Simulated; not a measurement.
# Lattice dynamics of BaScGe (built on the sites of a database entry of BaAlGe)

How does BaScGe (built on the sites of a database entry of BaAlGe) vibrate, and is this structure a minimum?

Method: DFT PBEsol, scalar-relativistic, plane waves, PAW.

The structure was built from a prototype and need not be the compound's stable phase.

## Step 1: Starting point

Symmetry: P-6m2, No. 187, hexagonal system. The conventional cell has a = 4.603 Å, b = 4.603 Å, c = 5.529 Å, α = 90.00°, β = 90.00°, γ = 120.00°. Nearest to Ba lie 6 Sc at 3.83 Å and 6 Ge at 3.83 Å. Sc has 3 Ge at 2.66 Å and 6 Ba at 3.83 Å nearest. Nearest to Ge lie 3 Sc at 2.66 Å and 6 Ba at 3.83 Å. Farther neighbours are not listed.

Structure file:

```cif
data_structure
_symmetry_space_group_name_H-M 'P-6m2'
_symmetry_Int_Tables_number 187
_cell_length_a 4.6034
_cell_length_b 4.6034
_cell_length_c 5.5290
_cell_angle_alpha 90.000
_cell_angle_beta 90.000
_cell_angle_gamma 120.000
_cell_volume 101.47
loop_
_atom_site_label
_atom_site_type_symbol
_atom_site_symmetry_multiplicity
_atom_site_Wyckoff_symbol
_atom_site_fract_x
_atom_site_fract_y
_atom_site_fract_z
_atom_site_occupancy
Ba1 Ba 1 a 0.00000 0.00000 0.00000 1
Sc1 Sc 1 f 0.66667 0.33333 0.50000 1
Ge1 Ge 1 d 0.33333 0.66667 0.50000 1
```

## Step 2: Bringing the structure to rest, k-mesh 12×12×8

The cell and atoms are relaxed, since residual forces and stress would shift the frequencies.

input.yaml reads:

```yaml
crystal:
  lattice:
    - [4.60341, 0.0, 0.0]
    - [-2.30171, 3.98667, 0.0]
    - [0.0, 0.0, 5.52899]
  atoms:
    - { symbol: Ba, position: [0.0, 0.0, 0.0] }
    - { symbol: Sc, position: [0.66666667, 0.33333333, 0.5] }
    - { symbol: Ge, position: [0.33333333, 0.66666667, 0.5] }
kpoints:
  mp_grid: { grid: [12, 12, 8] }
hamiltonian:
  xc: pbesol
scf:
  occupations: { method: gaussian, width: 0.1 }
output:
  forces: true
  stress: true
  eigenvalues: true
relax:
  adjacent_minimum: "off"
  f_tol: 0.005
  max_steps: 80
  cell: { stress_tol: 0.05 }
```

Run with:

```console
dft run input.yaml --threads 8 --pin off --max-ram 14336MiB --backend cpu --events-out ev --progress --plain --runs-dir out
```

Numbers of over 12 decimals in the logs are rounded to 6 here.

What it wrote:

```text
Engine: dft, x86_64-unknown-linux-gnu
Pseudopotentials: kind: paw
Pseudopotential: Ba, paw, valence charge 10, recommended cutoff 420 eV (normal), Ba.paw
Pseudopotential: Sc, paw, valence charge 11, recommended cutoff 420 eV (normal), Sc.paw
Pseudopotential: Ge, paw, valence charge 14, recommended cutoff 420 eV (normal), Ge.paw
Functional definition: PBEsol
  exchange = pbesol_x
  correlation = pbesol_c
Crystal: 3 atoms, lattice volume = 101.470 Å³
Basis set: ecut = 420 eV, 1981 PW (Γ), exchange–correlation on 64×64×80 points (8 copies of the dense FFT grid, shifted against one another)
Bands: 22, of which v1, the nominal top of the filled ones, is band 18 counted from 1 (17 counted from 0)
Symmetry: 12 space group operations
Space group: P-6m2 (ITA 187), of the structure as read, at distance tolerance 4.7e-5 Å
k-points: 95 of 1152 (time reversal used)
Non-local potential: Ba, projectors of the file, l = 0: 3, l = 1: 2, l = 2: 2, l = 3: 2
Non-local potential: Sc, projectors of the file, l = 0: 3, l = 1: 2, l = 2: 3, l = 3: 1
Non-local potential: Ge, projectors of the file, l = 0: 2, l = 1: 2, l = 2: 3, l = 3: 1
PAW form: soft (Blöchl's): semilocal exchange-correlation on the pseudo side does not see the compensation charge
PAW frozen core: Ba, regenerated for the run's functional, and the local potential with it (the file was generated under x = pbe(κ = 0.804, μ = 0.219515), c = pbe(β = 0.066725))
PAW frozen core: Sc, regenerated for the run's functional, and the local potential with it (the file was generated under x = pbe(κ = 0.804, μ = 0.219515), c = pbe(β = 0.066725))
PAW frozen core: Ge, regenerated for the run's functional, and the local potential with it (the file was generated under x = pbe(κ = 0.804, μ = 0.219515), c = pbe(β = 0.066725))
PAW one-centre angular grid: Ba, 194 points (default); XC on 64 Gauss nodes
PAW one-centre angular grid: Sc, 590 points (default); XC on 64 Gauss nodes
PAW one-centre angular grid: Ge, 590 points (default); XC on 64 Gauss nodes
Initial density: superposition of atomic densities (neutral atoms: chi_scale 0, normalization atom), corrected by the library's trained network
Initial wavefunctions: pseudopotential atomic-orbital guess
Functional: x = pbesol(κ = 0.804, μ = 0.123457), c = pbesol(β = 0.046)
SCF iter   1: F=—  HF=-12228.596939 eV  |F-HF|=—  |Δ(HF+E_count)|=         —  Δρ=6.62e-3  dr2=9.16e-2  ethr=1.77e-3  ⟨swp⟩=6.9  Hψ=11216  notcnv=0
preconditioner: auto → Kerker (q_TF=auto, 2.285 Å⁻¹)  [metal: Δε(μ)=0.045 eV  Ē_g=8.318 eV  σ=0.100 eV  W_gap=0.25  n_scr=22 (ndim 8)  ℏωp=14.3 eV  f_vac=0.000  D(μ)=2.29/eV (n_scr^D=20)]
SCF iter   2: F=—  HF=-12228.579489 eV  |F-HF|=—  |Δ(HF+E_count)|=   1.75e-2  Δρ=1.82e-3  dr2=6.77e-3  ethr=2.62e-4  ⟨swp⟩=2.0  Hψ=3363  notcnv=0  defer=4
SCF iter   3: F=—  HF=-12228.578721 eV  |F-HF|=—  |Δ(HF+E_count)|=   7.68e-4  Δρ=9.56e-4  dr2=1.53e-3  ethr=1.93e-5  ⟨swp⟩=2.0  Hψ=2308  notcnv=0  defer=4
SCF iter   4: F=—  HF=-12228.578594 eV  |F-HF|=—  |Δ(HF+E_count)|=   1.28e-4  Δρ=2.25e-4  dr2=9.82e-5  ethr=4.38e-6  ⟨swp⟩=2.3  Hψ=3500  notcnv=0  defer=4
SCF iter   5: F=—  HF=-12228.578601 eV  |F-HF|=—  |Δ(HF+E_count)|=   7.64e-6  Δρ=1.41e-4  dr2=1.93e-5  ethr=2.81e-7  ⟨swp⟩=2.0  Hψ=3307  notcnv=0  defer=4
SCF iter   6: F=—  HF=-12228.578580 eV  |F-HF|=—  |Δ(HF+E_count)|=   2.15e-5  Δρ=4.12e-5  dr2=3.82e-6  ethr=5.51e-8  ⟨swp⟩=2.0  Hψ=3249  notcnv=0  defer=4
SCF iter   7: F=—  HF=-12228.578579 eV  |F-HF|=—  |Δ(HF+E_count)|=   2.49e-7  Δρ=1.45e-5  dr2=3.39e-7  ethr=1.09e-8  ⟨swp⟩=2.0  Hψ=3311  notcnv=0  defer=4
SCF iter   8: F=-12228.578579 eV  HF=-12228.578579 eV  |F-HF|=3.65e-8  |Δ(HF+E_count)|=   9.09e-8  Δρ=5.16e-6  dr2=6.38e-8  ethr=2.86e-10  ⟨swp⟩=5.9  Hψ=9392  notcnv=0
SCF 1 converged in 8 iterations: F = -12228.578579 eV  dr2 = 6.38e-8
  greatest PAW one-centre occupation: 0.998 electrons in one spin orbital (limit 2), on the Ge atom at site 2 (counted from 0), in its partial waves of l = 2
relax step   1: F+E_penalty+E_count = -12228.57857927 eV  Δ(F+E_penalty+E_count) = +0.000e0 eV  max|allowed force component| = 3.469e-17 eV/Å  Δτ_max = 0.0000 Å  P = -1.585 GPa  Ω = 101.470 Å³  (8 SCF iters, dr2 threshold 1.00e-7 eV, accepted)
Crystal: 3 atoms, lattice volume = 97.554 Å³
Basis set: ecut = 420 eV, 1907 PW (Γ), exchange–correlation on 64×64×80 points (8 copies of the dense FFT grid, shifted against one another)
Initial density: handed on by an earlier stage of this run
Initial wavefunctions: those handed on with the density
iter 1 solved again at ethr=1.62e-5 eV; its pass at ethr=3.10e-3 eV (dr2=5.68e-3 eV) is discarded
SCF iter   1: F=—  HF=-12228.695974 eV  |F-HF|=—  |Δ(HF+E_count)|=         —  Δρ=1.87e-3  dr2=5.86e-3  ethr=1.62e-5  ⟨swp⟩=2.9  Hψ=14626  notcnv=0
preconditioner: auto → Kerker (q_TF=auto, 2.300 Å⁻¹)  [metal: Δε(μ)=0.032 eV  Ē_g=8.181 eV  σ=0.100 eV  W_gap=0.18  n_scr=20 (ndim 8)  ℏωp=14.6 eV  f_vac=0.000  D(μ)=2.00/eV (n_scr^D=8)]
SCF iter   2: F=—  HF=-12228.694965 eV  |F-HF|=—  |Δ(HF+E_count)|=   1.01e-3  Δρ=1.11e-3  dr2=1.97e-3  ethr=1.62e-5  ⟨swp⟩=2.1  Hψ=2560  notcnv=0
SCF iter   3: F=—  HF=-12228.694599 eV  |F-HF|=—  |Δ(HF+E_count)|=   3.67e-4  Δρ=2.88e-4  dr2=1.06e-4  ethr=5.63e-6  ⟨swp⟩=2.2  Hψ=2843  notcnv=0
SCF iter   4: F=—  HF=-12228.694587 eV  |F-HF|=—  |Δ(HF+E_count)|=   1.18e-5  Δρ=1.27e-4  dr2=3.13e-5  ethr=3.03e-7  ⟨swp⟩=2.0  Hψ=3604  notcnv=0
SCF iter   5: F=—  HF=-12228.694584 eV  |F-HF|=—  |Δ(HF+E_count)|=   2.67e-6  Δρ=5.65e-5  dr2=5.35e-6  ethr=8.94e-8  ⟨swp⟩=2.0  Hψ=2936  notcnv=0
SCF iter   6: F=—  HF=-12228.694583 eV  |F-HF|=—  |Δ(HF+E_count)|=   1.15e-6  Δρ=2.37e-5  dr2=7.43e-7  ethr=1.53e-8  ⟨swp⟩=2.0  Hψ=3701  notcnv=0
SCF iter   7: F=-12228.694583 eV  HF=-12228.694583 eV  |F-HF|=1.06e-7  |Δ(HF+E_count)|=   1.32e-7  Δρ=8.31e-6  dr2=1.47e-7  ethr=8.57e-10  ⟨swp⟩=7.2  Hψ=11595  notcnv=0
SCF 2 converged in 7 iterations: F = -12228.694583 eV  dr2 = 1.47e-7
relax step   2: F+E_penalty+E_count = -12228.69458291 eV  Δ(F+E_penalty+E_count) = -1.160e-1 eV  max|allowed force component| = 3.826e-17 eV/Å  Δτ_max = 0.0000 Å  P = -1.225 GPa  Ω = 97.554 Å³  energy of the carried Pulay correction = +2.018e-4 eV  (7 SCF iters, dr2 threshold 3.00e-7 eV, accepted)
Crystal: 3 atoms, lattice volume = 92.409 Å³
Basis set: ecut = 420 eV, 1835 PW (Γ), exchange–correlation on 64×64×80 points (8 copies of the dense FFT grid, shifted against one another)
iter 1 solved again at ethr=2.32e-5 eV; its pass at ethr=3.10e-3 eV (dr2=8.12e-3 eV) is discarded
SCF iter   1: F=—  HF=-12228.761826 eV  |F-HF|=—  |Δ(HF+E_count)|=         —  Δρ=2.23e-3  dr2=8.32e-3  ethr=2.32e-5  ⟨swp⟩=2.4  Hψ=14650  notcnv=0
preconditioner: auto → Kerker (q_TF=auto, 2.321 Å⁻¹)  [metal: Δε(μ)=0.017 eV  Ē_g=8.144 eV  σ=0.100 eV  W_gap=0.10  n_scr=20 (ndim 8)  ℏωp=15.0 eV  f_vac=0.000  D(μ)=1.79/eV (n_scr^D=8)]
SCF iter   2: F=—  HF=-12228.760193 eV  |F-HF|=—  |Δ(HF+E_count)|=   1.63e-3  Δρ=1.27e-3  dr2=2.51e-3  ethr=2.32e-5  ⟨swp⟩=2.0  Hψ=2493  notcnv=0
SCF iter   3: F=—  HF=-12228.759619 eV  |F-HF|=—  |Δ(HF+E_count)|=   5.75e-4  Δρ=3.38e-4  dr2=1.48e-4  ethr=7.18e-6  ⟨swp⟩=2.0  Hψ=2564  notcnv=0
SCF iter   4: F=—  HF=-12228.759633 eV  |F-HF|=—  |Δ(HF+E_count)|=   1.47e-5  Δρ=1.32e-4  dr2=2.69e-5  ethr=4.22e-7  ⟨swp⟩=2.1  Hψ=3548  notcnv=0
SCF iter   5: F=—  HF=-12228.759632 eV  |F-HF|=—  |Δ(HF+E_count)|=   1.86e-6  Δρ=5.11e-5  dr2=4.45e-6  ethr=7.68e-8  ⟨swp⟩=2.0  Hψ=3114  notcnv=0
SCF iter   6: F=—  HF=-12228.759631 eV  |F-HF|=—  |Δ(HF+E_count)|=   9.28e-7  Δρ=2.58e-5  dr2=6.64e-7  ethr=1.27e-8  ⟨swp⟩=2.0  Hψ=3672  notcnv=0
SCF iter   7: F=-12228.759630 eV  HF=-12228.759631 eV  |F-HF|=2.02e-7  |Δ(HF+E_count)|=   6.20e-8  Δρ=9.16e-6  dr2=1.73e-7  ethr=8.57e-10  ⟨swp⟩=7.7  Hψ=11988  notcnv=0
SCF 3 converged in 7 iterations: F = -12228.759630 eV  dr2 = 1.73e-7
relax step   3: F+E_penalty+E_count = -12228.75963035 eV  Δ(F+E_penalty+E_count) = -6.505e-2 eV  max|allowed force component| = 5.898e-17 eV/Å  Δτ_max = 0.0000 Å  P = -0.063 GPa  Ω = 92.409 Å³  energy of the carried Pulay correction = +4.768e-4 eV  (7 SCF iters, dr2 threshold 3.00e-7 eV, accepted)
[...]
relax step   4: F+E_penalty+E_count = -12228.77186657 eV  Δ(F+E_penalty+E_count) = -1.224e-2 eV  max|allowed force component| = 9.676e-17 eV/Å  Δτ_max = 0.0000 Å  P = -0.077 GPa  Ω = 90.540 Å³  energy of the carried Pulay correction = +5.826e-4 eV  (7 SCF iters, dr2 threshold 3.00e-7 eV, accepted)
[...]
relax step   5: F+E_penalty+E_count = -12228.77245591 eV  Δ(F+E_penalty+E_count) = -5.893e-4 eV  max|allowed force component| = 8.057e-17 eV/Å  Δτ_max = 0.0000 Å  P = +0.017 GPa  Ω = 90.651 Å³  energy of the carried Pulay correction = +5.758e-4 eV  (5 SCF iters, dr2 threshold 1.03e-7 eV, accepted)
Basis set: ecut = 420 eV, 1751 PW (Γ), exchange–correlation on 64×64×72 points (8 copies of the dense FFT grid, shifted against one another)
Initial wavefunctions: pseudopotential atomic-orbital guess (no wavefunctions were taken with the density)
iter 1 solved again at ethr=1.98e-7 eV; its pass at ethr=3.10e-3 eV (dr2=6.93e-5 eV) is discarded
SCF iter   1: F=—  HF=-12228.771955 eV  |F-HF|=—  |Δ(HF+E_count)|=         —  Δρ=1.99e-4  dr2=1.26e-6  ethr=1.98e-7  ⟨swp⟩=2.9  Hψ=16443  notcnv=0
preconditioner: auto → Kerker (q_TF=auto, 2.328 Å⁻¹)  [metal: Δε(μ)=0.020 eV  Ē_g=8.114 eV  σ=0.100 eV  W_gap=0.11  n_scr=20 (ndim 8)  ℏωp=15.1 eV  f_vac=0.000  D(μ)=1.70/eV (n_scr^D=8)]
SCF iter   2: F=—  HF=-12228.771965 eV  |F-HF|=—  |Δ(HF+E_count)|=   9.98e-6  Δρ=1.04e-4  dr2=5.95e-7  ethr=3.60e-9  ⟨swp⟩=2.0  Hψ=3611  notcnv=0
SCF iter   3: F=—  HF=-12228.771966 eV  |F-HF|=—  |Δ(HF+E_count)|=   1.65e-6  Δρ=3.07e-5  dr2=6.57e-8  ethr=1.70e-9  ⟨swp⟩=2.0  Hψ=2660  notcnv=0
SCF iter   4: F=—  HF=-12228.771967 eV  |F-HF|=—  |Δ(HF+E_count)|=   1.19e-7  Δρ=3.57e-6  dr2=6.51e-9  ethr=1.88e-10  ⟨swp⟩=2.0  Hψ=3289  notcnv=0
SCF iter   5: F=—  HF=-12228.771967 eV  |F-HF|=—  |Δ(HF+E_count)|=   1.05e-9  Δρ=1.16e-6  dr2=1.69e-9  ethr=1.86e-11  ⟨swp⟩=2.1  Hψ=3391  notcnv=0
SCF iter   6: F=—  HF=-12228.771967 eV  |F-HF|=—  |Δ(HF+E_count)|=  1.78e-10  Δρ=3.82e-7  dr2=2.93e-10  ethr=4.83e-12  ⟨swp⟩=2.0  Hψ=3472  notcnv=0
SCF iter   7: F=-12228.771967 eV  HF=-12228.771967 eV  |F-HF|=1.64e-11  |Δ(HF+E_count)|=  6.37e-11  Δρ=8.27e-8  dr2=2.06e-11  ethr=1.00e-12  ⟨swp⟩=4.6  Hψ=10398  notcnv=0
SCF 6 converged in 7 iterations: F = -12228.771967 eV  dr2 = 2.06e-11
relax step   6: F+E_penalty+E_count = -12228.77196652 eV  Δ(F+E_penalty+E_count) = +4.894e-4 eV  max|allowed force component| = 8.327e-17 eV/Å  Δτ_max = 0.0000 Å  P = +0.016 GPa  Ω = 90.651 Å³  stress off target by 1.87e-2 GPa  SCF on the basis re-selected at this cell (its energy is not comparable with the rows above)  (7 SCF iters)
basis re-selected at this cell: Δ(F+E_penalty+E_count) = +4.894e-4 eV, ΔP = -0.001 GPa vs the last step (what re-selecting the basis moved, of the pressure what is left beyond the Pulay correction that the steps carried, after the strain that the cell walked since its last selection, with what the two solves' SCF thresholds leave and, on support functions, any second-order correction that the steps lacked; it is no measure of the basis error at this ecutwfc). The dense FFT grid was sized anew with the basis: this SCF ran on 32×32×36 points, the steps before it on 32×32×40, so part of this shift can come from that change (see relax.cell in the input reference). [rest of the remark cut]
SCF converged after 7 iterations
Free energy (F): -12228.771967 eV
Harris-Foulkes:  -12228.771967 eV  (|F-HF|=1.64e-11)
Internal energy: -12228.763446 eV  (E = F + TS)
E sigma→0 (E₀):  -12228.767706 eV
Entropy (-TS):   -0.008521 eV (-2.840 meV/atom)
Fermi energy:    8.581694 eV
--- Per-component energies (eV) ---
  E_band       = -359.920916
  E_kinetic    = 541.797044
  E_local      = -3946.010129  (includes V_loc(G=0)·N_el)
  E_nonlocal   = 562.716086
  E_hartree    = 1638.278389
  E_xc         = -345.388484
  E_vxc        = -329.194829  (∫ρ·V_xc dr)
  E_paw        = -8051.335475  (= ΣΔE_a)
  E_vpaw       = -465.786069  (= ΣTr[D̂ρ^β])
  E_aug_tail   = 0.000300  (compensation charges beyond the density's cutoff)
  E_ewald      = -2630.019571
  E_core_change = 1.198394  (= ΣΔE_core)
  E_smearing   = -0.008521  (= −TS)
  E_closure    = 0.000000  (closes the sum)
  Σ components = -12228.771967   (vs F -12228.771967, Δ=0.00e0)
--- Forces (eV/Å), atoms counted from 1 ---
  atom   1  Ba     0.00000000     0.00000000     0.00000000
  atom   2  Sc     0.00000000     0.00000000     0.00000000
  atom   3  Ge    -0.00000000    -0.00000000     0.00000000
  max |Σ_I F_I| component: 3.35e-17 eV/Å
--- Stress (GPa, compression-positive) ---
        0.018749      -0.000000      -0.000000
       -0.000000       0.018749      -0.000000
       -0.000000      -0.000000       0.010260
  P = ⅓ Tr σ = 0.0159 GPa (0.159 kbar)
--- Band table (eV; the first three rows and the last of 95) ---
  k-point 0: bands = [... 14 lower, 7.2084, 7.2084, 7.4534, 8.8520, 9.6856, 9.6856, 10.0490, 10.6921]
  k-point 1: bands = [... 14 lower, 7.1888, 7.1888, 7.2209, 8.9495, 9.6243, 9.6243, 10.2368, 10.6747]
  k-point 2: bands = [... 14 lower, 6.6968, 7.1466, 7.1466, 9.2785, 9.4019, 9.4019, 10.7641, 10.8380]
  k-point 94: bands = [... 14 lower, 6.0509, 7.3384, 7.8619, 9.0798, 9.4374, 9.6347, 9.9466, 10.1584]
--- Relaxed structure (5 steps of the walk, 5 accepted, 1 SCFs on fresh bases) ---
  F+E_penalty+E_count = -12228.77196652 eV   max|allowed force component| = 8.327e-17 eV/Å   (the final SCF, on the basis selected at the relaxed cell)
  cell:  # Å, volume = 90.6515 Å³
    - [4.660007, 2.9222428251608037e-6, 0.0]
    - [-2.330006, 4.035683, 0.0]
    - [0.0, 0.0, 4.820266]
  atoms:
    - { symbol: Ba, position: [0, 0, 0.0] }
    - { symbol: Sc, position: [0.666667, 0.333333, 0.500000] }
    - { symbol: Ge, position: [0.333333, 0.666667, 0.500000] }
```

The job ended after 6.7 s (8 threads of AMD EPYC 9B45 (Zen 5), shared host; peak memory 0.68 GiB; 49 s of CPU time).

Step by step:

| step | energy less that of the first step (eV) | largest force component (eV/Å) | pressure (GPa) | volume (Å³) |
| --- | --- | --- | --- | --- |
| 1 | 0.0000 | 0.0000 | -1.58 | 101.47 |
| 2 | -0.1160 | 0.0000 | -1.22 | 97.55 |
| 3 | -0.1811 | 0.0000 | -0.06 | 92.41 |
| 4 | -0.1933 | 0.0000 | -0.08 | 90.54 |
| 5 | -0.1939 | 0.0000 | 0.02 | 90.65 |
| 6* | -0.1934 | 0.0000 | 0.02 | 90.65 |

Relaxation steps marked * repeat the geometry before them on a plane-wave basis chosen anew for their cell, so energy and pressure can jump there.

The run keeps the 12 symmetry operations that it works with, so distortions that break them were not tested.

| cell as run | before | after | change |
| --- | --- | --- | --- |
| a (Å) | 4.603 | 4.660 | +1.2 % |
| b (Å) | 4.603 | 4.660 | +1.2 % |
| c (Å) | 5.529 | 4.820 | -12.8 % |
| volume (Å³/atom) | 33.82 | 30.22 | -10.7 % |

The relaxed structure:

```xyz
3
Lattice="4.6600 0.0000 0.0000 -2.3300 4.0357 0.0000 0.0000 0.0000 4.8203" Properties=species:S:1:pos:R:3 pbc="T T T"
Ba    0.0000    0.0000    0.0000
Sc    2.3300    1.3452    2.4101
Ge    0.0000    2.6905    2.4101
```

Numbers from this step:

* pressure: 0.01592 GPa
* volume per atom: 30.22 Å³
* gap on the k-mesh: 0 eV

In this step the volume went from 33.82 to 30.22 Å³/atom.

## Step 3: Relaxation, k-mesh 12×12×10

The relaxation is repeated from its end, on the mesh and smearing that suit the cell and gap now reached.

input.yaml, the sections that differ from step 2:

```yaml
crystal:
  lattice:
    - [4.660007124, 2.9222e-06, 0.0]
    - [-2.3300060927, 4.0356830901, 0.0]
    - [0.0, 0.0, 4.8202661441]
  atoms:
    - { symbol: Ba, position: [0.0, 0.0, 0.0] }
    - { symbol: Sc, position: [0.6666666667, 0.3333333333, 0.5] }
    - { symbol: Ge, position: [0.3333333333, 0.6666666667, 0.5] }
kpoints:
  mp_grid: { grid: [12, 12, 10] }
# hamiltonian, scf, output, relax: as in step 2
```

What it wrote:

```text
[...]
Crystal: 3 atoms, lattice volume = 90.651 Å³
Basis set: ecut = 420 eV, 1751 PW (Γ), exchange–correlation on 64×64×72 points (8 copies of the dense FFT grid, shifted against one another)
Bands: 22, of which v1, the nominal top of the filled ones, is band 18 counted from 1 (17 counted from 0)
Symmetry: 12 space group operations
[...]
--- Relaxed structure (1 steps of the walk, 1 accepted, 1 SCFs on fresh bases) ---
[...]
cell:  # Å, volume = 90.6515 Å³
    - [4.660007, 2.922200326160216e-6, 0.0]
    - [-2.330006, 4.035683, 0.0]
    - [0.0, 0.0, 4.8202661441]
  atoms:
    - { symbol: Ba, position: [0.0, 0.0, 0.0] }
    - { symbol: Sc, position: [0.666667, 0.333333, 0.5] }
    - { symbol: Ge, position: [0.333333, 0.666667, 0.5] }
[key lines of the parts left out:]
SCF converged after 6 iterations
Free energy (F): -12228.771502 eV
Fermi energy:    8.585719 eV
P = ⅓ Tr σ = 0.0061 GPa (0.061 kbar)
```

Wall time 2.5 s (8 threads); peak memory 0.67 GiB; 18 s of CPU time.

Little changed from the start: no atom moved by 0.005 Å and no cell edge by 0.1 %.

Numbers from this step:

| Quantity | Value |
| --- | --- |
| pressure | 0.006127 GPa |

In this step the volume went from 30.22 to 30.22 Å³/atom.

## Step 4: Tight relaxation

Phonons need a cell at rest on their own settings, so the relaxation is repeated with tight tolerances on forces and stress on the k mesh and occupations of the first response run.

input.yaml, the sections that differ from step 3:

```yaml
scf:
  occupations: { method: methfessel_paxton, width: 0.2 }
relax:
  adjacent_minimum: "off"
  f_tol: 0.001
  max_steps: 60
  cell: { stress_tol: 0.01 }
# crystal, kpoints, hamiltonian, output: as in step 3
```

What it wrote:

```text
[...]
Crystal: 3 atoms, lattice volume = 90.651 Å³
Basis set: ecut = 420 eV, 1751 PW (Γ), exchange–correlation on 64×64×72 points (8 copies of the dense FFT grid, shifted against one another)
Bands: 22, of which v1, the nominal top of the filled ones, is band 18 counted from 1 (17 counted from 0)
Symmetry: 12 space group operations
[...]
--- Relaxed structure (3 steps of the walk, 3 accepted, 1 SCFs on fresh bases) ---
[...]
cell:  # Å, volume = 90.6089 Å³
    - [4.660516, 2.9225194219455077e-6, 0]
    - [-2.330261, 4.036124, 0]
    - [0, 0, 4.816951]
  atoms:
    - { symbol: Ba, position: [0, 0, 0] }
    - { symbol: Sc, position: [0.666667, 0.333333, 0.500000] }
    - { symbol: Ge, position: [0.333333, 0.666667, 0.500000] }
[key lines of the parts left out:]
SCF converged after 8 iterations
Free energy (F): -12228.766858 eV
Fermi energy:    8.593469 eV
P = ⅓ Tr σ = 0.0035 GPa (0.035 kbar)
```

The job ended after 4.5 s (8 threads; peak memory 0.66 GiB; 32 s of CPU time).

Little changed from the start: no atom moved by 0.005 Å and no cell edge by 0.1 %.

Numbers from this step:

| Quantity | Value |
| --- | --- |
| pressure | 0.003489 GPa |
| volume per atom | 30.20 Å³ |

The forces vanish by symmetry and the pressure is 0.003 GPa, within the tolerances set. The cell now holds 30.20 Å³/atom.

[end of part 1 of 2]

[Logs are printed without paths, hosts, clocks, repeated set-up lines and the standing remarks that a program may print on its own settings, such as how far it seeks lower states.]

[Hosts, paths, dates, database ids (printed as entryN), source tags and the programs' standing remarks are cut or masked in the printed files.]
